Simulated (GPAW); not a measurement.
# Ballistic transport through H2 in line between two Na chains, from relaxation to T(E)

How well does H2 in line between two Na chains conduct once its atoms have relaxed, and how much do cheaper levels lose?

Calculated with GPAW 26.7.0; GPAW LCAO, PAW setups; relaxation of the junction within the symmetry of its start, lead ends held, in the first sound run; inputs show where later runs differ.

This is a report of a sequence of runs, with most program output left out.

## 1. The starting structure

The cell holds 16 atoms: 14 Na and 2 H. Cell: a = 9.000 Å, b = 9.000 Å, c = 47.341 Å, α = 90.0°, β = 90.0°, γ = 90.0°. Regions: left lead, 7 atoms (7 Na); channel, 2 atoms (2 H); right lead, 7 atoms (7 Na). Vacuum lies along a and b. The structure is stacked along c, and the current runs across the ab planes.

## 2. Relaxation

Transmission follows bond lengths closely, so the atoms between the held lead ends are relaxed first, within whatever symmetry the start has.

File run.py:

```python
import json
from ase import Atoms
from ase.constraints import FixAtoms
from ase.optimize import BFGS
from gpaw import GPAW, FermiDirac

device = Atoms(
    ['Na', 'Na', 'Na', 'Na', 'Na', 'Na', 'Na', 'H', 'H', 'Na', 'Na', 'Na', 'Na', 'Na', 'Na', 'Na'],
    positions=[
        [4.50000, 4.50000, 1.65000],
        [4.50000, 4.50000, 4.95000],
        [4.50000, 4.50000, 8.25000],
        [4.50000, 4.50000, 11.55000],
        [4.50000, 4.50000, 14.85000],
        [4.50000, 4.50000, 18.15000],
        [4.50000, 4.50000, 21.45000],
        [4.50000, 4.50000, 23.24570],
        [4.50000, 4.50000, 24.09570],
        [4.50000, 4.50000, 25.89140],
        [4.50000, 4.50000, 29.19140],
        [4.50000, 4.50000, 32.49140],
        [4.50000, 4.50000, 35.79140],
        [4.50000, 4.50000, 39.09140],
        [4.50000, 4.50000, 42.39140],
        [4.50000, 4.50000, 45.69140]],
    cell=[[9.0, 0.0, 0.0], [0.0, 9.0, 0.0], [0.0, 0.0, 47.3414]],
    pbc=True)

device.set_constraint(FixAtoms([0, 1, 2, 3, 4, 5, 10, 11, 12, 13, 14, 15]))
device.calc = GPAW(mode='lcao', basis='dzp', xc='PBE', h=0.18,
                   kpts={'size': (1, 1, 2), 'gamma': True},
                   symmetry={'tolerance': 1e-3, 'extra_ids': [1, 1, 1, 1, 1, 1, 0, 0, 0, 0, 1, 1, 1, 1, 1, 1]},
                   occupations=FermiDirac(0.1), maxiter=250,
                   mixer=dict(beta=0.1, nmaxold=8, weight=100.0),
                   convergence=dict(density=0.0001), txt='relax.txt')
path = []
opt = BFGS(device, maxstep=0.15)
opt.attach(lambda: path.append((device.get_potential_energy(), device.positions.tolist(), device.get_forces().tolist())))
relaxed = bool(opt.run(fmax=0.05, steps=50))
json.dump(dict(relaxed=relaxed, path=path, positions=device.positions.tolist(), moments=device.get_magnetic_moments().tolist(),
               forces=device.get_forces(apply_constraint=False).tolist()), open('result.json', 'w'))
```

Started as:

```sh
> OMP_NUM_THREADS=1 OPENBLAS_NUM_THREADS=1 python run.py
```

Elapsed: 9.9 min, on 1 thread of Arm Neoverse V1, shared host; peak memory 2.2 GiB.

Relaxation path:

| step | energy less that of the first step (eV) | largest force (eV/Å) |
| --- | --- | --- |
| 1 | 0.0000 | 1.5626 |
| 2 | -0.1047 | 1.2640 |
| 3 | -0.2022 | 1.2264 |
| 4 | -0.2841 | 1.3779 |
| 5 | -0.4754 | 0.5938 |
| 6 | -0.5195 | 0.0408 |

The atoms that moved most (Å):

| atom | dx | dy | dz | length |
| --- | --- | --- | --- | --- |
| Na10 | 0.000 | 0.000 | 0.375 | 0.375 |
| Na7 | 0.000 | 0.000 | -0.375 | 0.375 |
| H8 | 0.000 | 0.000 | 0.024 | 0.024 |
| H9 | 0.000 | 0.000 | -0.024 | 0.024 |

The relaxation lowered the energy of the cell by 0.520 eV (energies extrapolated to zero smearing; the optimiser's log prints free energies). The largest force left on a free atom is 0.041 eV/Å.

## 3. Double-zeta polarised basis

Localised orbitals split the wire into layers that couple to their neighbours alone, which is what the Green's function method needs; double zeta with polarisation is the usual level for numbers.

This step: GPAW LCAO, PAW setups; Landauer transmission from Green's functions with principal layers (ASE), zero bias (GPAW 26.7.0).

File run.py:

```python
import json
import numpy as np
from ase import Atoms
from ase.transport.calculators import TransportCalculator
from gpaw import GPAW, FermiDirac
from gpaw.lcao.tools import get_lcao_hamiltonian
from scipy.linalg import eigh

# The junction with lead layers at both ends, along the third cell vector
device = Atoms(
    ['Na', 'Na', 'Na', 'Na', 'Na', 'Na', 'Na', 'H', 'H', 'Na', 'Na', 'Na', 'Na', 'Na', 'Na', 'Na'],
    positions=[
        [4.50000, 4.50000, 1.65000],
        [4.50000, 4.50000, 4.95000],
        [4.50000, 4.50000, 8.25000],
        [4.50000, 4.50000, 11.55000],
        [4.50000, 4.50000, 14.85000],
        [4.50000, 4.50000, 18.15000],
        [4.50000, 4.50000, 21.07528],
        [4.50000, 4.50000, 23.26989],
        [4.50000, 4.50000, 24.07151],
        [4.50000, 4.50000, 26.26612],
        [4.50000, 4.50000, 29.19140],
        [4.50000, 4.50000, 32.49140],
        [4.50000, 4.50000, 35.79140],
        [4.50000, 4.50000, 39.09140],
        [4.50000, 4.50000, 42.39140],
        [4.50000, 4.50000, 45.69140]],
    cell=[[9.0, 0.0, 0.0], [0.0, 9.0, 0.0], [0.0, 0.0, 47.3414]],
    pbc=True)

# One principal layer of the lead: the first 4 atoms of the device
lead = Atoms(
    ['Na', 'Na', 'Na', 'Na'],
    positions=[
        [4.50000, 4.50000, 1.65000],
        [4.50000, 4.50000, 4.95000],
        [4.50000, 4.50000, 8.25000],
        [4.50000, 4.50000, 11.55000]],
    cell=[[9.0, 0.0, 0.0], [0.0, 9.0, 0.0], [0.0, 0.0, 13.2]],
    pbc=True)

settings = dict(mode='lcao', basis='dzp', xc='PBE', h=0.2,
                occupations=FermiDirac(0.1), maxiter=250,
                mixer=dict(beta=0.1, nmaxold=8, weight=100.0),
                convergence=dict(density=0.0001))
energies = np.arange(-2, 2 + 1e-9, 0.025)
eta = 0.0001
n1, n2 = 1, 1
# k and -k transmit alike, so half of the mesh across the current serves
mesh = [(i, j) for i in range(n1) for j in range(n2) if (i, j) <= (-i % n1, -j % n2)]
weights = np.array([1 if (i, j) == (-i % n1, -j % n2) else 2 for i, j in mesh]) / (n1 * n2)


def ground_state(atoms, size, txt):
    atoms.calc = GPAW(kpts={'size': size, 'gamma': True}, symmetry={'tolerance': 1e-3}, txt=txt, **settings)
    atoms.get_potential_energy()
    return atoms.calc.get_fermi_level()


def blocks(atoms, fermi, points, nz, cells):
    """H - E_F S and S between cell 0 and the cells above it, at each point across the current."""
    kz = np.arange(nz) / nz
    calc = atoms.calc.fixed_density(kpts=[(*k, z) for k in points for z in kz], symmetry='off', txt=None)
    H, S = get_lcao_hamiltonian(calc)
    H = (H - fermi * S).reshape(len(H), len(points), nz, *S.shape[1:])
    S = S.reshape(H.shape[1:])
    phases = [np.exp(-2j * np.pi * kz * R) / nz for R in cells]
    return [(np.einsum('skzij,z->ksij', H, p), np.einsum('kzij,z->kij', S, p)) for p in phases]


def pair(a, b):
    return np.block([[a, b], [b.T.conj(), a]])


def count_channels(h, s, cells, nk=240):
    """Half the number of times that the lead's bands cross each energy, unfolded to its shortest repeat."""
    b = len(h) // cells
    bands = []
    for k in (np.arange(nk + 1) + 0.5) / nk:
        hk, sk = h[:b, :b].copy(), s[:b, :b].copy()
        for R in range(1, cells):
            phase, block = np.exp(2j * np.pi * k * R), slice(R * b, (R + 1) * b)
            hk += h[:b, block] * phase + (h[:b, block] * phase).T.conj()
            sk += s[:b, block] * phase + (s[:b, block] * phase).T.conj()
        w, u = eigh(sk)
        x = u[:, w > 1e-5] / w[w > 1e-5]**0.5  # drop near-dependent combinations
        bands.append(np.r_[eigh(x.T.conj() @ hk @ x, eigvals_only=True), [1e9] * (w <= 1e-5).sum()])
    below = np.array(bands)[:, :, None] < energies
    return (below[1:] != below[:-1]).sum((0, 1)) / 2


fermi_lead = ground_state(lead, (1, 1, 9), 'lead.txt')
fermi_device = ground_state(device, (1, 1, 2), 'device.txt')
T, channels, eigen, tail, misfit, shifts = [], [], [], 0.0, 0.0, []
for first in range(0, len(mesh), 434):
    points = [(i / n1, j / n2) for i, j in mesh[first:first + 434]]
    (H0k, S0k), (H1k, S1k), (H2k, _) = blocks(lead, fermi_lead, points, 5, range(3))
    [(Hk, Sk)] = blocks(device, fermi_device, points, 2, [0])
    tail = max(tail, abs(H2k).max())
    for H0, S0, H1, S1, H, S in zip(H0k, S0k, H1k, S1k, Hk, Sk):
        n = len(S0)
        # Shift the lead onto the potential of the device's first layer
        shift = ((H[:, 0, 0] - H0[:, 0, 0]) / S0[0, 0]).real.mean()
        shifts.append(shift)
        misfit = max(misfit, abs(H[:, :n, :n] - H0 - shift * S0).max())
        Tk, Ck, Ek = [], [], []
        for s in range(len(H)):
            t = s % len(H0)  # a lead without moments serves both spins
            h1, s1 = pair(H0[t] + shift * S0, H1[t] + shift * S1), pair(S0, S1)
            leads = dict(h1=h1, s1=s1, energies=energies, eta=eta, eta1=eta, eta2=eta)
            calc = TransportCalculator(h=H[s], s=S, eigenchannels=3, **leads)
            Tk.append(calc.get_transmission())
            Ek.append(np.sort(calc.eigenchannels_ne, axis=0)[::-1])
            Ck.append(count_channels(h1, s1, 8))
        T.append(Tk)
        channels.append(Ck)
        eigen.append(Ek)
T, channels = np.array(T), np.array(channels)
mean, open_channels = np.einsum('kse,k->se', T, weights), np.einsum('kse,k->se', channels, weights)

print(f'basis functions: device {len(S)}, principal layer {n}')
print(f'Fermi level: lead {fermi_lead:.4f} eV, device {fermi_device:.4f} eV; lead shifted by {np.mean(shifts):.4f} eV')
print(f'largest coupling past the next layer {tail:.2e} eV, largest misfit of the first layer {misfit:.3f} eV')
print('  E-E_F (eV)   ' + 'T (one spin)  channels')
for e, t, c in zip(energies, mean.T, open_channels.T):
    print(f'{e:10.3f}  ', *[f'{x:11.4e}' for x in t], *[f'{x:9.4f}' for x in c])

kT = 8.617333e-5 * 300
fine = np.linspace(energies[0], energies[-1], 4001)
both = np.exp(np.interp(fine, energies, np.log(np.maximum(mean.sum(0) * 2 / len(mean), 1e-30))))
fermi = lambda mu: 1 / (1 + np.exp(np.clip((fine - mu) / kT, -200, 200)))
slope = fermi(0) * (1 - fermi(0)) / kT
G = np.trapezoid(both * slope, fine) / 2
seebeck = -np.trapezoid(both * slope * fine, fine) / (2 * G * 300) * 1e6
print(f'conductance at 300 K: {G:.5g} G0 a cell; thermopower {seebeck:.4g} uV/K')
bias = [0.1, 0.2, 0.5, 1.0, 1.5, 2.0]
current = [38.74 * np.trapezoid(both * (fermi(V / 2) - fermi(-V / 2)), fine) for V in bias]
for V, I in zip(bias, current):
    print(f'current from the zero-bias T(E) at {V} V: {I:.5g} uA')
zero = abs(energies).argmin()
json.dump(dict(energies=energies.tolist(), T=mean.tolist(), channels=open_channels.tolist(), G=G, seebeck=seebeck,
               bias=bias, current=current, tail=tail, misfit=misfit, shift=np.mean(shifts), n_device=len(S), n_lead=n,
               fermi=[fermi_lead, fermi_device], energy=device.get_potential_energy(),
               moments=device.get_magnetic_moments().tolist(), mesh=mesh, weights=weights.tolist(),
               T_k=T[:, :, zero].tolist(), eigen=np.array(eigen[0]).tolist()), open('result.json', 'w'))
```

The job ended after 93 s (1 thread; peak memory 1.6 GiB).

This step gave:

```yaml
conductance: 0.3401 G₀
largest_coupling_past_the_next_principal_layer: 4.16e-12 eV
largest_misfit_of_the_first_principal_layer: 0.02037 eV
shift_that_aligns_the_lead: -0.001419 eV
basis_functions_of_the_junction: 248
basis_functions_of_a_principal_layer: 68
transmission_at_the_fermi_level_one_spin: 0.3418
open_channels_of_the_lead_at_the_fermi_level_one_spin: 1
```

One spin. Table of transmission, zone mean by energy, zero at the Fermi level:

| energy (eV) | transmission, zone mean |
| --- | --- |
| -2.000 | 5.8e-11 |
| -1.900 | 5.7e-11 |
| -1.800 | 5.6e-11 |
| -1.700 | 5.6e-11 |
| -1.600 | 5.5e-11 |
| -1.500 | 5.4e-11 |
| -1.400 | 5.3e-11 |
| -1.300 | 5.2e-11 |
| -1.200 | 5.1e-11 |
| -1.100 | 4.8e-11 |
| -1.000 | 4.1e-11 |
| -0.900 | 3.0e-10 |
| -0.825 | 0.971 |
| -0.800 | 0.599 |
| -0.700 | 0.328 |
| -0.600 | 0.282 |
| -0.500 | 0.267 |
| -0.400 | 0.270 |
| -0.300 | 0.289 |
| -0.200 | 0.317 |
| -0.100 | 0.338 |
| 0.000 | 0.342 |
| 0.100 | 0.332 |
| 0.200 | 0.319 |
| 0.300 | 0.314 |
| 0.400 | 0.320 |
| 0.500 | 0.335 |
| 0.600 | 0.358 |
| 0.700 | 0.384 |
| 0.800 | 0.409 |
| 0.900 | 0.433 |
| 1.000 | 0.454 |
| 1.100 | 0.474 |
| 1.200 | 0.493 |
| 1.300 | 0.509 |
| 1.400 | 0.522 |
| 1.500 | 0.531 |
| 1.600 | 0.536 |
| 1.700 | 0.538 |
| 1.775 | 2.46 |
| 1.800 | 2.20 |
| 1.900 | 1.80 |
| 2.000 | 1.70 |

Crossings of the lead's bands, unfolded to its shortest repeat. Table of open channels, zone mean by energy, zero at the Fermi level:

| energy (eV) | open channels, zone mean |
| --- | --- |
| -0.900 | 0 |
| -0.800 | 1 |
| -0.700 | 1 |
| -0.600 | 1 |
| -0.500 | 1 |
| -0.400 | 1 |
| -0.300 | 1 |
| -0.200 | 1 |
| -0.100 | 1 |
| 0.000 | 1 |
| 0.100 | 1 |
| 0.200 | 1 |
| 0.300 | 1 |
| 0.400 | 1 |
| 0.500 | 1 |
| 0.600 | 1 |
| 0.700 | 1 |
| 0.800 | 1 |
| 0.900 | 1 |
| 1.000 | 1 |
| 1.100 | 1 |
| 1.200 | 1 |
| 1.300 | 1 |
| 1.400 | 1 |
| 1.500 | 1 |
| 1.600 | 1 |
| 1.700 | 1 |
| 1.800 | 3 |
| 1.900 | 3 |
| 2.000 | 3 |

Not self-consistent under bias; the bias window is split evenly. Current through one cell, from the zero-bias transmission against bias:

| bias (V) | current through one cell, from the zero-bias transmission (μA) |
| --- | --- |
| 0.100 | 2.63 |
| 0.200 | 5.24 |
| 0.500 | 12.7 |
| 1.000 | 24.3 |
| 1.500 | 37.4 |
| 2.000 | 49.1 |

Table of transmission of the three most open eigenchannels by energy, zero at the Fermi level:

| energy (eV) | channel 1 | channel 2 | channel 3 |
| --- | --- | --- | --- |
| -1.000 | 4.0e-11 | 0 | 0 |
| -0.800 | 0.599 | 4.5e-9 | 2.4e-12 |
| -0.600 | 0.282 | 2.5e-11 | 1.2e-12 |
| -0.400 | 0.270 | 3.5e-11 | 1.1e-12 |
| -0.200 | 0.317 | 3.5e-11 | 1.0e-12 |
| 0.000 | 0.342 | 3.4e-11 | 0 |
| 0.200 | 0.319 | 3.2e-11 | 0 |
| 0.400 | 0.320 | 2.9e-11 | 0 |
| 0.600 | 0.358 | 2.6e-11 | 0 |
| 0.800 | 0.409 | 2.4e-11 | 0 |
| 1.000 | 0.454 | 2.1e-11 | 0 |
| 1.200 | 0.493 | 1.8e-11 | 0 |
| 1.400 | 0.522 | 1.5e-11 | 0 |
| 1.600 | 0.536 | 1.2e-11 | 0 |
| 1.800 | 0.828 | 0.828 | 0.542 |
| 2.000 | 0.570 | 0.570 | 0.558 |

Couplings past the next layer reach 4.2e-12 eV, small enough to drop; the matrix elements of the cell's first layer differ from the bulk lead's by up to 0.020 eV. That layer keeps its own values in the calculation, and only beyond it is the lead taken as perfect. The Fermi levels of lead and junction count from different zeros of potential, one for each periodic cell; with both set to zero, the small remaining shift is what aligns them. By hand: G = 0.3401 × 77.48 μS = 26.4 μS, a resistance of 37.9 kΩ; at 0.1 V a linear junction would pass 2.64 μA, and the integral over the bias window gives 2.63 μA.

## 4. GPAW, szp: basis = "szp(dzp)"

The second zeta is dropped, the polarisation orbitals stay.

Edit run.py of step 3 so:

```diff
@@ -42,3 +42,3 @@
 
-settings = dict(mode='lcao', basis='dzp', xc='PBE', h=0.2,
+settings = dict(mode='lcao', basis='szp(dzp)', xc='PBE', h=0.2,
                 occupations=FermiDirac(0.1), maxiter=250,
```

Wall time 60 s (1 thread); peak memory 1.6 GiB.

Numbers from this step:

```yaml
conductance: 0.4243 G₀
largest_coupling_past_the_next_principal_layer: 4.06e-12 eV
largest_misfit_of_the_first_principal_layer: 0.01874 eV
shift_that_aligns_the_lead: -5.13e-4 eV
basis_functions_of_the_junction: 148
basis_functions_of_a_principal_layer: 40
transmission_at_the_fermi_level_one_spin: 0.4261
```

One spin. Transmission, zone mean against energy, zero at the Fermi level:

| energy (eV) | transmission, zone mean |
| --- | --- |
| -2.000 | 1.2e-10 |
| -1.800 | 1.2e-10 |
| -1.600 | 1.2e-10 |
| -1.400 | 1.2e-10 |
| -1.200 | 1.2e-10 |
| -1.000 | 1.2e-10 |
| -0.825 | 0.869 |
| -0.800 | 0.611 |
| -0.600 | 0.313 |
| -0.400 | 0.320 |
| -0.200 | 0.386 |
| 0.000 | 0.426 |
| 0.200 | 0.414 |
| 0.400 | 0.428 |
| 0.600 | 0.484 |
| 0.800 | 0.549 |
| 1.000 | 0.605 |
| 1.200 | 0.655 |
| 1.400 | 0.700 |
| 1.600 | 0.736 |
| 1.775 | 2.64 |
| 1.800 | 2.50 |
| 2.000 | 1.95 |

Crossings of the lead's bands, unfolded to its shortest repeat. Open channels, zone mean against energy, zero at the Fermi level:

(Unchanged from step 3.)

Not self-consistent under bias; the bias window is split evenly. Table of current through one cell, from the zero-bias transmission by bias:

| bias (V) | current through one cell, from the zero-bias transmission (μA) |
| --- | --- |
| 0.100 | 3.28 |
| 0.200 | 6.54 |
| 0.500 | 15.9 |
| 1.000 | 30.6 |
| 1.500 | 46.7 |
| 2.000 | 61.1 |

Table of transmission of the three most open eigenchannels by energy, zero at the Fermi level:

| energy (eV) | channel 1 | channel 2 | channel 3 |
| --- | --- | --- | --- |
| -0.900 | 1.3e-10 | 2.1e-11 | 0 |
| -0.800 | 0.611 | 4.2e-11 | 0 |
| -0.700 | 0.355 | 8.0e-11 | 0 |
| -0.600 | 0.313 | 8.5e-11 | 0 |
| -0.500 | 0.307 | 8.6e-11 | 0 |
| -0.400 | 0.320 | 8.5e-11 | 0 |
| -0.300 | 0.348 | 8.4e-11 | 0 |
| -0.200 | 0.386 | 8.2e-11 | 0 |
| -0.100 | 0.415 | 8.0e-11 | 0 |
| 0.000 | 0.426 | 7.8e-11 | 0 |
| 0.100 | 0.421 | 7.6e-11 | 0 |
| 0.200 | 0.414 | 7.4e-11 | 0 |
| 0.300 | 0.414 | 7.2e-11 | 0 |
| 0.400 | 0.428 | 6.9e-11 | 0 |
| 0.500 | 0.452 | 6.7e-11 | 0 |
| 0.600 | 0.484 | 6.5e-11 | 0 |
| 0.700 | 0.517 | 6.3e-11 | 0 |
| 0.800 | 0.549 | 6.0e-11 | 0 |
| 0.900 | 0.578 | 5.8e-11 | 0 |
| 1.000 | 0.605 | 5.6e-11 | 0 |
| 1.100 | 0.630 | 5.3e-11 | 0 |
| 1.200 | 0.655 | 5.0e-11 | 0 |
| 1.300 | 0.679 | 4.8e-11 | 0 |
| 1.400 | 0.700 | 4.5e-11 | 0 |
| 1.500 | 0.719 | 4.2e-11 | 0 |
| 1.600 | 0.736 | 3.9e-11 | 0 |
| 1.700 | 0.753 | 1.4e-10 | 1.4e-10 |
| 1.800 | 0.862 | 0.862 | 0.773 |
| 1.900 | 0.799 | 0.614 | 0.614 |
| 2.000 | 0.834 | 0.560 | 0.560 |

The conductance, 0.424 G₀, lies 25 % above that of the dzp run.

## 5. GPAW, sz: basis = "sz(dzp)"

The minimal basis is the cheapest rung: no second zeta and no polarisation.

Edit run.py of step 4 so:

```diff
@@ -42,3 +42,3 @@
 
-settings = dict(mode='lcao', basis='szp(dzp)', xc='PBE', h=0.2,
+settings = dict(mode='lcao', basis='sz(dzp)', xc='PBE', h=0.2,
                 occupations=FermiDirac(0.1), maxiter=250,
```

Elapsed: 47 s, on 1 thread; peak memory 1.5 GiB.

This step gave:

```yaml
conductance: 0.3940 G₀
largest_coupling_past_the_next_principal_layer: 4.26e-12 eV
largest_misfit_of_the_first_principal_layer: 0.01010 eV
shift_that_aligns_the_lead: -8.25e-4 eV
basis_functions_of_the_junction: 100
basis_functions_of_a_principal_layer: 28
transmission_at_the_fermi_level_one_spin: 0.3956
```

The conductance, 0.394 G₀, lies 16 % above that of the dzp run.

## 6. revPBE in the dzp basis: xc = "revPBE"

Back in the dzp basis, the functional changes from PBE to revPBE, to set the spread between functionals beside that between bases.

Edit run.py of step 5 so:

```diff
@@ -42,3 +42,3 @@
 
-settings = dict(mode='lcao', basis='sz(dzp)', xc='PBE', h=0.2,
+settings = dict(mode='lcao', basis='dzp', xc='revPBE', h=0.2,
                 occupations=FermiDirac(0.1), maxiter=250,
```

The job ended after 1.8 min (1 thread; peak memory 1.6 GiB).

This step gave:

- conductance: 0.3038 G₀
- largest coupling past the next principal layer: 5.77e-12 eV
- largest misfit of the first principal layer: 0.02115 eV
- shift that aligns the lead: -5.48e-4 eV
- basis functions of the junction: 248
- basis functions of a principal layer: 68
- transmission at the Fermi level (one spin): 0.3052

One spin. Transmission, zone mean against energy, zero at the Fermi level:

energy (eV), transmission, zone mean and a bar:
```
   -2.000       0.00 
   -1.800       0.00 
   -1.600       0.00 
   -1.400       0.00 
   -1.200       0.00 
   -1.000       0.00 
   -0.825       0.90 ############
   -0.800       0.59 ########
   -0.600       0.26 ####
   -0.400       0.25 ###
   -0.200       0.29 ####
    0.000       0.31 ####
    0.200       0.28 ####
    0.400       0.28 ####
    0.600       0.32 ####
    0.800       0.37 #####
    1.000       0.41 ######
    1.200       0.45 ######
    1.400       0.48 #######
    1.600       0.49 #######
    1.750       2.20 ##############################
    1.800       1.91 ##########################
    2.000       1.63 ######################
```

The conductance, 0.304 G₀, lies 11 % below that of the dzp run.

(Continued in part 2 of 2.)

[Logs are printed without paths, hosts, clocks, repeated set-up lines and the standing remarks that a program may print on its own settings, such as how far it seeks lower states.]

[Hosts, paths, dates, database ids (printed as entryN), source tags and the programs' standing remarks are cut or masked in the printed files.]
